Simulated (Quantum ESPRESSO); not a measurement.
## MnPt: magnetism against volume

Aim: follow moments and order energies of MnPt with volume.

Method: PBE; plane waves with GBRV 1.5 PBE potentials, no spin-orbit coupling, in Quantum ESPRESSO 7.5.

This is a report of a sequence of runs, with most program output left out.

### Step 1. The structure

Symmetry: P4/mmm, No. 123, tetragonal system. The conventional cell has a = 2.828 Å, b = 2.828 Å, c = 3.670 Å, α = 90.00°, β = 90.00°, γ = 90.00°. Nearest to Mn lie 8 Pt at 2.71 Å and 4 Mn at 2.83 Å. Nearest to Pt lie 8 Mn at 2.71 Å and 4 Pt at 2.83 Å. Farther neighbours are not listed.

The lattice constants were typed from memory of published values and not checked against a source.

### Step 2. Volume 0.91, ferro ++

All lengths scale alike; the factor is that of the volume. Atoms keep their fractional places. Seeded atoms are those given a starting moment.

Contents of pw.in:

```
&CONTROL
  calculation = 'scf'
  prefix = 'pwscf'
  outdir = './tmp'
  pseudo_dir = './pseudo'
  disk_io = 'nowf'
  tprnfor = .true.
  tstress = .true.
/
&SYSTEM
  ibrav = 0
  celldm(1) = 8
  nat = 4
  ntyp = 2
  ecutwfc = 40
  ecutrho = 280
  nbnd = 44
  occupations = 'smearing'
  smearing = 'fd'
  degauss = 0.00367493
  nspin = 2
  starting_magnetization(1) = 0.2333
  starting_magnetization(2) = 0
/
&ELECTRONS
  conv_thr = 8d-09
  electron_maxstep = 150
  mixing_beta = 0.3
/
ATOMIC_SPECIES
Mn     54.9380 mn_pbe_v1.5.uspp.F.UPF
Pt    195.0840 pt_pbe_v1.4.uspp.F.UPF
CELL_PARAMETERS alat
   0.9156215426293    0.0000000000000    0.0000000000000
   0.0000000000000    0.9156215426293    0.0000000000000
   0.0000000000000    0.0000000000000    0.8400827653631
ATOMIC_POSITIONS crystal
Mn      0.0000000000    0.0000000000    0.0000000000
Mn      0.5000000000    0.5000000000    0.0000000000
Pt      0.5000000000    0.0000000000    0.5000000000
Pt      0.0000000000    0.5000000000    0.5000000000
K_POINTS automatic
8 8 8 0 0 0
```

Command:

```bash
OMP_NUM_THREADS=1 mpirun -n 4 pw.x -nk 4 -in pw.in > pw.out
```

The job ended after 55 s (4 MPI ranks of Arm Neoverse V2, shared host; peak memory 0.49 GiB; 3.6 min of CPU time).

Spin moment in the atom's sphere by atom:

```csv
atom,spin moment in the atom's sphere (μB)
Mn1,3.44
Mn2,3.44
Pt3,0.36
Pt4,0.36
```

This step gave:

- smearing term TS: 0.02977 eV
- pressure: 23.48 GPa
- magnetization: 7.752 μB
- absolute magnetization: 7.937 μB
- final state: ferromagnetic

### Step 3. Volume 0.91, antiferro +-

Edit pw.in of step 2 so:

```diff
@@ -13,6 +13,6 @@
   nat = 4
-  ntyp = 2
+  ntyp = 3
   ecutwfc = 40
   ecutrho = 280
-  nbnd = 44
+  nbnd = 41
   occupations = 'smearing'
@@ -22,3 +22,4 @@
   starting_magnetization(1) = 0.2333
-  starting_magnetization(2) = 0
+  starting_magnetization(2) = -0.2333
+  starting_magnetization(3) = 0
 /
@@ -30,3 +31,4 @@
 ATOMIC_SPECIES
-Mn     54.9380 mn_pbe_v1.5.uspp.F.UPF
+Mn1    54.9380 mn_pbe_v1.5.uspp.F.UPF
+Mn2    54.9380 mn_pbe_v1.5.uspp.F.UPF
 Pt    195.0840 pt_pbe_v1.4.uspp.F.UPF
@@ -37,4 +39,4 @@
 ATOMIC_POSITIONS crystal
-Mn      0.0000000000    0.0000000000    0.0000000000
-Mn      0.5000000000    0.5000000000    0.0000000000
+Mn1     0.0000000000    0.0000000000    0.0000000000
+Mn2     0.5000000000    0.5000000000    0.0000000000
 Pt      0.5000000000    0.0000000000    0.5000000000
```

Elapsed: 43 s, on 4 MPI ranks; peak memory 0.49 GiB; 2.8 min of CPU time.

Spin moment in the atom's sphere by atom:

```csv
atom,spin moment in the atom's sphere (μB)
Mn1,3.48
Mn2,-3.48
Pt3,0.00
Pt4,0.00
```

Numbers from this step:

```yaml
smearing_term_ts: 0.005918 eV
pressure: 19.93 GPa
magnetization: 0 μB
absolute_magnetization: 7.414 μB
final_state: antiferromagnetic
```

### Step 4. Volume 0.91, no spin polarisation

Edit pw.in of step 3 so:

```diff
@@ -13,3 +13,3 @@
   nat = 4
-  ntyp = 3
+  ntyp = 2
   ecutwfc = 40
@@ -20,6 +20,2 @@
   degauss = 0.00367493
-  nspin = 2
-  starting_magnetization(1) = 0.2333
-  starting_magnetization(2) = -0.2333
-  starting_magnetization(3) = 0
 /
@@ -31,4 +27,3 @@
 ATOMIC_SPECIES
-Mn1    54.9380 mn_pbe_v1.5.uspp.F.UPF
-Mn2    54.9380 mn_pbe_v1.5.uspp.F.UPF
+Mn     54.9380 mn_pbe_v1.5.uspp.F.UPF
 Pt    195.0840 pt_pbe_v1.4.uspp.F.UPF
@@ -39,4 +34,4 @@
 ATOMIC_POSITIONS crystal
-Mn1     0.0000000000    0.0000000000    0.0000000000
-Mn2     0.5000000000    0.5000000000    0.0000000000
+Mn      0.0000000000    0.0000000000    0.0000000000
+Mn      0.5000000000    0.5000000000    0.0000000000
 Pt      0.5000000000    0.0000000000    0.5000000000
```

It took 20 s on 4 MPI ranks; peak memory 0.38 GiB.

This step gave:

```
smearing term TS : 0.07655 eV
pressure         : -3.179 GPa
final state      : non-magnetic (no spin polarisation)
```

### Step 5. Volume 1.09, ferro ++

Edit pw.in of step 4 so:

```diff
@@ -16,3 +16,3 @@
   ecutrho = 280
-  nbnd = 41
+  nbnd = 44
   occupations = 'smearing'
@@ -20,2 +20,5 @@
   degauss = 0.00367493
+  nspin = 2
+  starting_magnetization(1) = 0.2333
+  starting_magnetization(2) = 0
 /
@@ -30,5 +33,5 @@
 CELL_PARAMETERS alat
-   0.9156215426293    0.0000000000000    0.0000000000000
-   0.0000000000000    0.9156215426293    0.0000000000000
-   0.0000000000000    0.0000000000000    0.8400827653631
+   0.9723987025219    0.0000000000000    0.0000000000000
+   0.0000000000000    0.9723987025219    0.0000000000000
+   0.0000000000000    0.0000000000000    0.8921758095636
 ATOMIC_POSITIONS crystal
```

It took 49 s on 4 MPI ranks; peak memory 0.56 GiB; 3.3 min of CPU time.

Read from the output:

```
smearing term TS       : 0.01817 eV
pressure               : -9.365 GPa
magnetization          : 8.725 μB
absolute magnetization : 8.939 μB
final state            : ferromagnetic
largest moment         : 3.940 μB
```

### Step 6. Trends

The runs not shown differ from these in the moved quantity alone.

States, by row:

```csv
volume,ferro ++,antiferro +-,no spin polarisation
0.91,ferromagnetic,antiferromagnetic,non-magnetic
0.94,ferromagnetic,antiferromagnetic,non-magnetic
0.97,ferromagnetic,antiferromagnetic,non-magnetic
1,ferromagnetic,antiferromagnetic,non-magnetic
1.03,ferromagnetic,antiferromagnetic,non-magnetic
1.06,ferromagnetic,antiferromagnetic,non-magnetic
1.09,ferromagnetic,antiferromagnetic,non-magnetic
```

The largest site moment by volume:

```csv
volume (factor),ferro ++ (μB),antiferro +- (μB)
0.9100,3.44,3.48
0.9400,3.57,3.57
0.9700,3.67,3.65
1.0000,3.75,3.72
1.0300,3.82,3.79
1.0600,3.88,3.85
1.0900,3.94,3.91
```

Energy less that of the parallel start against volume; values in meV a seeded atom:

```csv
volume (factor),antiferro +-,no spin polarisation
0.9100,-410,540
0.9400,-388,686
0.9700,-364,830
1.0000,-340,969
1.0300,-318,1102
1.0600,-296,1231
1.0900,-276,1353
```

Energy over the lowest against volume; values in meV an atom:

```csv
volume (factor),ferro ++,antiferro +-,no spin polarisation
0.9100,280,75.5,550
0.9400,225,30.8,568
0.9700,189,6.78,604
1.0000,170,0,655
1.0300,166,7.66,718
1.0600,176,27.4,791
1.0900,195,57.1,872
```

### Step 7. Outcome

| Quantity | Value |
| --- | --- |
| moment, parallel start | 3.44 to 3.94 μB |
| states met from these starts | antiferromagnetic and ferromagnetic |

In words: The moment of the parallel start goes from 3.44 μB at 0.91 to 3.94 μB at 1.09. The net moment of the cell goes from 7.75 to 8.72 μB. The radius of the spheres follows the nearest distance, so part of the change of the site moments is the spheres'. The largest moment of the start antiferro +- lies between 3.48 and 3.91 μB. The start antiferro +- lies under the parallel one at every finished point, by 276 to 410 meV a seeded atom.

[Logs and program files are shortened in this print: banners, set-up blocks, solver, clock and traceback lines can be left out without a mark of their own.]

[Logs are printed without paths, hosts, clocks, repeated set-up lines and the standing remarks that a program may print on its own settings, such as how far it seeks lower states.]

[Hosts, paths, dates, database ids (printed as entryN), source tags and the programs' standing remarks are cut or masked in the printed files.]

[Where a cell is said to come from a database of computed structures, the database is the Materials Project.]
